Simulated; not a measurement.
## Simulated STM of Ir(331)

The cell holds 11 atoms: 11 Ir. Its edges and angles: a = 2.715 Å, b = 6.072 Å, c = 25.810 Å, α = 90.0°, β = 90.0°, γ = 102.9°. Vacuum lies along c.

```yaml
method: plane-wave DFT, PBE, built-in PAW; Tersoff-Hamann images (and 1 further level or step)
program: unnamed code
settings_of_one_run: cutoff 420 eV, 22×10×1 k-mesh, Fermi-Dirac occupations, smearing width 0.05 eV, surface Ir(331), biases (-0.05, -0.4, -1.2, 0.05, 0.4, 1.2) V, heights (2.5, 4) Å, PAW set soft 2
cost: 4 runs, 9.8 min in all on 4 threads of Intel Xeon Platinum 8488C (Sapphire Rapids), shared host (the runs of this entry)
notes: The program’s warnings: xc potential rough in thin density. Windows of 0.1 eV or less hold few states of the mesh, so their images are sensitive to sampling. The in-plane cell was held at the value typed in, not relaxed. Spin-orbit coupling is left out, which matters for the bands of elements this heavy.
work_function: 5.07 eV
filled_states_sample_bias_minus_0p05_v_setpoint_the_mean_density_at_2p5_a: corrugation 1.1 Å, highest over Ir
filled_states_sample_bias_minus_0p05_v_setpoint_the_mean_density_at_4_a: corrugation 0.66 Å, highest over Ir
filled_states_sample_bias_minus_0p4_v_setpoint_the_mean_density_at_2p5_a: corrugation 1.2 Å, highest over Ir
filled_states_sample_bias_minus_0p4_v_setpoint_the_mean_density_at_4_a: corrugation 0.72 Å, highest over Ir
filled_states_sample_bias_minus_1p2_v_setpoint_the_mean_density_at_2p5_a: corrugation 1.1 Å, highest over Ir
filled_states_sample_bias_minus_1p2_v_setpoint_the_mean_density_at_4_a: corrugation 0.68 Å, highest over Ir
empty_states_sample_bias_plus_0p05_v_setpoint_the_mean_density_at_4_a: corrugation 0.77 Å, highest over Ir
empty_states_sample_bias_plus_0p4_v_setpoint_the_mean_density_at_4_a: corrugation 0.83 Å, highest over Ir
empty_states_sample_bias_plus_1p2_v_setpoint_the_mean_density_at_2p5_a: corrugation 1.3 Å, highest over Ir
empty_states_sample_bias_plus_1p2_v_setpoint_the_mean_density_at_4_a: corrugation 0.74 Å, highest over Ir
```

The bright spots lie over Ir in the filled states and over Ir in the empty states, with corrugations from 0.66 to 1.3 Å. Between 3 and 5 Å the density falls as exp(−2κz) with κ from 1.15 to 1.28 Å⁻¹, so the current drops by a factor of 10.0 to 13 per ångström.

[Logs are printed without paths, hosts, clocks, repeated set-up lines and the standing remarks that a program may print on its own settings, such as how far it seeks lower states.]

[Hosts, paths, dates, database ids (printed as entryN), source tags and the programs' standing remarks are cut or masked in the printed files.]
